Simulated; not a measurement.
# Li2O (111) on Mg(0001): work function and capacitance, part 3 of 6

Aim: how a film of Li2O (111) changes the work function of Mg(0001), and how thick it looks to a field.

Plane-wave DFT, PBE-D3(BJ), built-in PAW.

So far, work function, upper face (eV): step 2 (the bare metal) 3.77; step 3 (7 atoms, units 1) 3.20.

### Step 7. Relaxing in the field, 7 atoms, units 1, field 0.1 V/Å

This step: plane-wave DFT, PBE-D3(BJ), built-in PAW.

Now the atoms may follow the field. A weak field makes forces of meV/Å to tens of meV/Å, so the force tolerance is set well below the usual one.

The input, input.yaml:

```yaml
crystal:
  lattice:
    - [3.2668333279, -2.9e-09, 0.0]
    - [-1.6334166614, 2.8291606533, 0.0]
    - [0.0, 0.0, 29.8687185096]
  atoms:
    - { symbol: Mg, position: [0.3333333333, 0.6666666667, 0.3013185851] }
    - { symbol: Mg, position: [0.0, 0.0, 0.3873678006] }
    - { symbol: Mg, position: [0.3333333333, 0.6666666667, 0.4711619952] }
    - { symbol: Mg, position: [0.0, 0.0, 0.5557965679] }
    - { symbol: Li, position: [0.0, 0.0, 0.6623771274] }
    - { symbol: O, position: [0.6666666667, 0.3333333333, 0.6839980045] }
    - { symbol: Li, position: [0.3333333333, 0.6666666667, 0.7042794202] }
kpoints:
  mp_grid: { grid: [12, 12, 1] }
hamiltonian:
  xc: pbe
  dispersion: d3bj
scf:
  occupations: { method: fermi_dirac, width: 0.1 }
  convergence: { dr2_threshold: 1.0e-10 }
efield:
  axis: 3
  dipole_correction: true
  ramp_position: 0.97
  ramp_width: 0.06
  amplitude: 0.1
relax:
  f_tol: 0.001
  max_steps: 60
  constraints: [{ sites: [0, 1] }]
output:
  write_potential: true
  write_density: true
  volumetric_format: npy
```

On the command line:

```bash
$ dft run input.yaml --threads 4 --pin off --max-ram 8192MiB --backend cpu --events-out ev --progress --plain --runs-dir out
```

Numbers of over 12 decimals in the logs are rounded to 6 here.

The log of the run:

```text
[...]
Crystal: 7 atoms, lattice volume = 276.059 Å³
Basis set: ecut = 420 eV, 5511 PW (Γ), exchange–correlation on 48×48×400 points (8 copies of the dense FFT grid, shifted against one another)
Bands: 33, of which v1, the nominal top of the filled ones, is band 26 counted from 1 (25 counted from 0)
Symmetry: 6 space group operations
[...]
k-points: 19 of 144 (time reversal used)
[...]
SCF iter   1: F=—  HF=-8680.455079 eV  |F-HF|=—  |Δ(HF+E_count)|=         —  Δρ=5.68e-2  dr2=3.59e1  ethr=3.10e-3  p=0.077 e·Å  D=5.04e-2 V/Å  ΔV_dip=-1.51 eV  dr2_dipole=1.37e1  V_vac-E_F(+/−)=5.75/4.51 eV  ⟨swp⟩=9.9  Hψ=3424  notcnv=0
[...]
SCF iter  13: F=-8675.150376 eV  HF=-8675.150376 eV  |F-HF|=2.18e-11  |Δ(HF+E_count)|=  4.73e-11  Δρ=5.89e-8  dr2=1.29e-11  ethr=1.00e-12  p=0.102 e·Å  D=6.70e-2 V/Å  ΔV_dip=-2.00 eV  dr2_dipole=3.92e-13  V_vac-E_F(+/−)=3.89/3.15 eV  ⟨swp⟩=6.9  Hψ=2825  notcnv=0
SCF 1 converged in 13 iterations: F = -8675.150376 eV  dr2 = 1.29e-11
[...]
relax step   1: F+E_penalty+E_count = -8675.15037596 eV  Δ(F+E_penalty+E_count) = +0.000e0 eV  max|allowed force component| = 3.911e-2 eV/Å  Δτ_max = 0.0000 Å  (13 SCF iters, accepted)
[...]
SCF iter   8: F=-8675.150487 eV  HF=-8675.150487 eV  |F-HF|=1.27e-11  |Δ(HF+E_count)|=  1.18e-10  Δρ=5.54e-8  dr2=5.23e-12  ethr=1.00e-12  p=0.104 e·Å  D=6.81e-2 V/Å  ΔV_dip=-2.04 eV  dr2_dipole=9.81e-13  V_vac-E_F(+/−)=3.86/3.15 eV  ⟨swp⟩=7.0  Hψ=2869  notcnv=0
SCF 2 converged in 8 iterations: F = -8675.150487 eV  dr2 = 5.23e-12
relax step   2: F+E_penalty+E_count = -8675.15048708 eV  Δ(F+E_penalty+E_count) = -1.111e-4 eV  max|allowed force component| = 1.102e-2 eV/Å  Δτ_max = 0.0074 Å  (8 SCF iters, accepted)
SCF iter   1: F=—  HF=-8675.150611 eV  |F-HF|=—  |Δ(HF+E_count)|=         —  Δρ=8.59e-5  dr2=8.19e-5  ethr=1.66e-6  p=0.104 e·Å  D=6.81e-2 V/Å  ΔV_dip=-2.04 eV  dr2_dipole=6.18e-6  V_vac-E_F(+/−)=3.86/3.15 eV  ⟨swp⟩=3.2  Hψ=1075  notcnv=0  defer=3
[...]
SCF iter   7: F=-8675.150497 eV  HF=-8675.150497 eV  |F-HF|=2.91e-11  |Δ(HF+E_count)|=  4.31e-10  Δρ=5.48e-8  dr2=1.68e-11  ethr=1.00e-12  p=0.105 e·Å  D=6.86e-2 V/Å  ΔV_dip=-2.05 eV  dr2_dipole=7.92e-14  V_vac-E_F(+/−)=3.85/3.15 eV  ⟨swp⟩=5.7  Hψ=2932  notcnv=0
SCF 3 converged in 7 iterations: F = -8675.150497 eV  dr2 = 1.68e-11
relax step   3: F+E_penalty+E_count = -8675.15049698 eV  Δ(F+E_penalty+E_count) = -9.904e-6 eV  max|allowed force component| = 3.800e-4 eV/Å  Δτ_max = 0.0024 Å  (7 SCF iters, accepted)
[...]
SCF converged after 7 iterations
Free energy (F): -8675.150497 eV
[...]
Internal energy: -8675.072919 eV  (E = F + TS)
E sigma→0 (E₀):  -8675.111708 eV
Entropy (-TS):   -0.077578 eV (-11.083 meV/atom)
Fermi energy:    0.229211 eV
Dipole field:    D = 0.068557 V/Å  (p = 0.104590 e·Å, saw-weighted, corrected)
Work function:   not extracted (applied field tilts the vacuum); planar V_es + V_field profile in the machine report
[...]
--- Forces (eV/Å), atoms counted from 1 ---
  atom   1  Mg    -0.00000000    -0.00000000     0.03175682
  atom   2  Mg     0.00000000     0.00000000    -0.03149062
  atom   3  Mg    -0.00000000    -0.00000000     0.00012911
  atom   4  Mg     0.00000000     0.00000000    -0.00024756
  atom   5  Li     0.00000000     0.00000000    -0.00038001
  atom   6  O     -0.00000000    -0.00000000     0.00009720
  atom   7  Li    -0.00000000    -0.00000000     0.00013679
  max |Σ_I F_I| component: 1.73e-6 eV/Å
--- Band table (eV; the first three rows and the last of 19) ---
  k-point 0: bands = [... 22 lower, -2.5228, -1.7073, -0.6604, -0.6604, -0.4806, 1.6541, 2.6316, 3.2845, ... 3 higher]
  k-point 1: bands = [... 22 lower, -2.4137, -1.6379, -0.8091, -0.7142, -0.3639, 1.7783, 2.7509, 3.4020, ... 3 higher]
  k-point 2: bands = [... 22 lower, -2.1140, -1.4398, -1.1481, -0.8566, -0.0281, 2.1386, 3.1007, 3.7492, ... 3 higher]
  k-point 18: bands = [... 22 lower, -0.2685, -0.2532, -0.1851, 0.4748, 0.4982, 0.5737, 1.7767, 2.1439, ... 3 higher]
--- Relaxed structure (3 steps of the walk, 3 accepted, 0 SCFs on fresh bases) ---
  F+E_penalty+E_count = -8675.15049698 eV   max|allowed force component| = 3.800e-4 eV/Å
  atoms:
    - { symbol: Mg, position: [0.333333, 0.666667, 0.3013185851] }
    - { symbol: Mg, position: [3.172065784597145e-17, 2.832201593401848e-17, 0.387368] }
    - { symbol: Mg, position: [0.333333, 0.666667, 0.471175] }
    - { symbol: Mg, position: [3.172065784597145e-17, 2.832201593401848e-17, 0.555821] }
    - { symbol: Li, position: [3.172065784597144e-17, 2.832201593401847e-17, 0.662214] }
    - { symbol: O, position: [0.666667, 0.333333, 0.683670] }
    - { symbol: Li, position: [0.333333, 0.666667, 0.704162] }
```

Wall time 41 s (4 threads of Intel Xeon at 2.50GHz (Skylake/Cascade Lake), shared host); peak memory 0.6 GiB.

Relaxation path:

```
step  energy less that of the first step (eV)  largest force component (eV/Å)
   1                                   0.0000                          0.0391
   2                                  -0.0001                          0.0110
   3                                  -0.0001                          0.0004
```

Forces are held to the 6 operations that the run works with; a distortion that breaks them can't arise in this run.

Final coordinates:

```xyz
7
Lattice="3.2668 0.0000 0.0000 -1.6334 2.8292 0.0000 0.0000 0.0000 29.8687" Properties=species:S:1:pos:R:3
Mg    0.0000    1.8861    9.0000
Mg    0.0000    0.0000   11.5702
Mg    0.0000    1.8861   14.0734
Mg    0.0000    0.0000   16.6016
Li    0.0000    0.0000   19.7795
O     1.6334    0.9431   20.4203
Li    0.0000    1.8861   21.0324
```

This step gave:

```
energy at zero smearing : -8675.1117 eV
dipole along the normal : 0.1046 e·Å
```

The relaxation took 3 steps and lowered the energy by 1.2e-4 eV; the largest force on the free atoms ends at 3.8e-4 eV/Å.

The dipole is 0.105 e·Å.

### Step 8. Field on, atoms free, 7 atoms, units 1, field -0.1 V/Å

The opposite sign, again from the field-free geometry; the difference of the two cancels what relaxes without a field.

input.yaml, as its differences from that of step 7:

```diff
@@ -26,3 +26,3 @@
   ramp_width: 0.06
-  amplitude: 0.1
+  amplitude: -0.1
 relax:
```

The log of the run:

```text
[...]
Crystal: 7 atoms, lattice volume = 276.059 Å³
Basis set: ecut = 420 eV, 5511 PW (Γ), exchange–correlation on 48×48×400 points (8 copies of the dense FFT grid, shifted against one another)
Bands: 33, of which v1, the nominal top of the filled ones, is band 26 counted from 1 (25 counted from 0)
Symmetry: 6 space group operations
[...]
k-points: 19 of 144 (time reversal used)
[...]
SCF iter   1: F=—  HF=-8680.451556 eV  |F-HF|=—  |Δ(HF+E_count)|=         —  Δρ=5.68e-2  dr2=3.72e1  ethr=3.10e-3  p=-0.077 e·Å  D=-5.05e-2 V/Å  ΔV_dip=1.51 eV  dr2_dipole=1.47e1  V_vac-E_F(+/−)=4.55/5.79 eV  ⟨swp⟩=10.3  Hψ=3457  notcnv=0
[...]
SCF iter  13: F=-8675.144658 eV  HF=-8675.144658 eV  |F-HF|=9.64e-11  |Δ(HF+E_count)|=  9.09e-12  Δρ=4.97e-8  dr2=1.24e-11  ethr=1.00e-12  p=-0.045 e·Å  D=-2.95e-2 V/Å  ΔV_dip=0.88 eV  dr2_dipole=2.43e-13  V_vac-E_F(+/−)=2.45/4.32 eV  ⟨swp⟩=7.1  Hψ=2926  notcnv=0
SCF 1 converged in 13 iterations: F = -8675.144658 eV  dr2 = 1.24e-11
[...]
relax step   1: F+E_penalty+E_count = -8675.14465827 eV  Δ(F+E_penalty+E_count) = +0.000e0 eV  max|allowed force component| = 3.853e-2 eV/Å  Δτ_max = 0.0000 Å  (13 SCF iters, accepted)
[...]
SCF iter   8: F=-8675.144767 eV  HF=-8675.144767 eV  |F-HF|=2.18e-11  |Δ(HF+E_count)|=  3.27e-11  Δρ=4.13e-8  dr2=4.24e-12  ethr=1.00e-12  p=-0.047 e·Å  D=-3.06e-2 V/Å  ΔV_dip=0.91 eV  dr2_dipole=3.35e-14  V_vac-E_F(+/−)=2.48/4.32 eV  ⟨swp⟩=7.0  Hψ=2684  notcnv=0
SCF 2 converged in 8 iterations: F = -8675.144767 eV  dr2 = 4.24e-12
relax step   2: F+E_penalty+E_count = -8675.14476674 eV  Δ(F+E_penalty+E_count) = -1.085e-4 eV  max|allowed force component| = 1.101e-2 eV/Å  Δτ_max = 0.0087 Å  (8 SCF iters, accepted)
SCF iter   1: F=—  HF=-8675.144923 eV  |F-HF|=—  |Δ(HF+E_count)|=         —  Δρ=1.28e-4  dr2=1.80e-4  ethr=3.98e-6  p=-0.047 e·Å  D=-3.06e-2 V/Å  ΔV_dip=0.91 eV  dr2_dipole=6.18e-6  V_vac-E_F(+/−)=2.48/4.32 eV  ⟨swp⟩=2.7  Hψ=1078  notcnv=0  defer=3
[...]
SCF iter   7: F=-8675.144777 eV  HF=-8675.144777 eV  |F-HF|=1.27e-11  |Δ(HF+E_count)|=  1.55e-10  Δρ=5.52e-8  dr2=1.91e-11  ethr=1.00e-12  p=-0.047 e·Å  D=-3.10e-2 V/Å  ΔV_dip=0.93 eV  dr2_dipole=1.00e-13  V_vac-E_F(+/−)=2.50/4.32 eV  ⟨swp⟩=7.0  Hψ=2937  notcnv=0
SCF 3 converged in 7 iterations: F = -8675.144777 eV  dr2 = 1.91e-11
relax step   3: F+E_penalty+E_count = -8675.14477725 eV  Δ(F+E_penalty+E_count) = -1.051e-5 eV  max|allowed force component| = 5.149e-4 eV/Å  Δτ_max = 0.0035 Å  (7 SCF iters, accepted)
[...]
SCF converged after 7 iterations
Free energy (F): -8675.144777 eV
[...]
Internal energy: -8675.067376 eV  (E = F + TS)
E sigma→0 (E₀):  -8675.106077 eV
Entropy (-TS):   -0.077401 eV (-11.057 meV/atom)
Fermi energy:    0.280704 eV
Dipole field:    D = -0.031049 V/Å  (p = -0.047368 e·Å, saw-weighted, corrected)
Work function:   not extracted (applied field tilts the vacuum); planar V_es + V_field profile in the machine report
[...]
--- Forces (eV/Å), atoms counted from 1 ---
  atom   1  Mg    -0.00000000    -0.00000000     0.03068081
  atom   2  Mg     0.00000000     0.00000000    -0.03114445
  atom   3  Mg    -0.00000000    -0.00000000    -0.00019465
  atom   4  Mg     0.00000000     0.00000000     0.00038828
  atom   5  Li     0.00000000     0.00000000    -0.00003061
  atom   6  O     -0.00000000    -0.00000000    -0.00021219
  atom   7  Li     0.00000000    -0.00000000     0.00051492
  max |Σ_I F_I| component: 2.11e-6 eV/Å
--- Band table (eV; the first three rows and the last of 19) ---
  k-point 0: bands = [... 22 lower, -2.4809, -1.6967, -0.6655, -0.6655, -0.4337, 1.7083, 2.4173, 3.4293, ... 3 higher]
  k-point 1: bands = [... 22 lower, -2.3741, -1.6259, -0.8135, -0.7194, -0.3165, 1.8344, 2.5330, 3.5583, ... 3 higher]
  k-point 2: bands = [... 22 lower, -2.0837, -1.4219, -1.1506, -0.8618, 0.0225, 2.1991, 2.8758, 3.9364, ... 3 higher]
  k-point 18: bands = [... 22 lower, -0.2171, -0.2018, -0.1340, 0.5254, 0.5512, 0.6249, 1.8287, 2.1940, ... 3 higher]
--- Relaxed structure (3 steps of the walk, 3 accepted, 0 SCFs on fresh bases) ---
  F+E_penalty+E_count = -8675.14477725 eV   max|allowed force component| = 5.149e-4 eV/Å
  atoms:
    - { symbol: Mg, position: [0.333333, 0.666667, 0.3013185851] }
    - { symbol: Mg, position: [3.172065784597145e-17, 2.832201593401848e-17, 0.387368] }
    - { symbol: Mg, position: [0.333333, 0.666667, 0.471169] }
    - { symbol: Mg, position: [3.172065784597145e-17, 2.832201593401848e-17, 0.555800] }
    - { symbol: Li, position: [3.172065784597144e-17, 2.832201593401847e-17, 0.662604] }
    - { symbol: O, position: [0.666667, 0.333333, 0.684405] }
    - { symbol: Li, position: [0.333333, 0.666667, 0.704495] }
```

The job ended after 39 s (4 threads; peak memory 0.6 GiB; 83 s of CPU time).

Relaxation path:

```
step  energy less that of the first step (eV)  largest force component (eV/Å)
   1                                   0.0000                          0.0385
   2                                  -0.0001                          0.0110
   3                                  -0.0001                          0.0005
```

Forces are held to the 6 operations that the run works with; a distortion that breaks them can't arise in this run.

The atoms that moved most (Å):

```
atom     dx     dy     dz  length
  O6  0.000  0.000  0.012   0.012
 Li5  0.000  0.000  0.007   0.007
 Li7  0.000  0.000  0.006   0.006
```

This step gave:

```yaml
energy_at_zero_smearing: -8675.1061 eV
dipole_along_the_normal: -0.04737 e·Å
```

The relaxation took 3 steps and lowered the energy by 1.2e-4 eV; the largest force on the free atoms ends at 5.2e-4 eV/Å.

The dipole is -0.0474 e·Å.

### Step 9. Response with the atoms relaxed

This step: plane-wave DFT, PBE-D3(BJ), built-in PAW; a film on a metal in a field, atoms relaxed.

The two relaxed runs give the static response.

Numbers from this step:

* equivalent conductor thickness p/(ε₀AE): 14.88 Å
* vacuum-equivalent thickness: -0.8805 Å
* film thickness: 4.441 Å

Local field over the applied field, running mean. From the potentials at -0.1 and 0.1 V/Å; running mean over 2.57 and then 2.667 Å. Local field over applied field against z:

```
z (Å)  local field over applied field
    5                           0.939
    6                           0.794
    7                           0.531
    8                           0.241
    9                          0.0569
   10                         -2.3e-4
   11                         -1.9e-4
   12                         0.00118
   13                          2.5e-4
   14                         0.00243
   15                        -0.00222
   16                         0.00169
   17                          0.0121
   18                        -0.00446
   19                          0.0941
   20                           0.218
   21                           0.272
   22                           0.434
   23                           0.639
   24                           0.911
   25                           0.985
```

From the metal's top layer to the film's top atom it is 4.4 Å, gap included. Seen from far outside, the potential is that of a bare conductor whose surface lies 0.88 Å over the top atom: the vacuum-equivalent thickness, -0.88 Å.

(Continued in part 4 of 6.)

[Logs are printed without paths, hosts, clocks, repeated set-up lines and the standing remarks that a program may print on its own settings, such as how far it seeks lower states.]

[Hosts, paths, dates, database ids (printed as entryN), source tags and the programs' standing remarks are cut or masked in the printed files.]

[Maps of the electrostatic potential energy from the program leave out the sawtooth potential of an applied field or a dipole correction, so their vacuum need not be flat; planar profiles and work functions include it.]
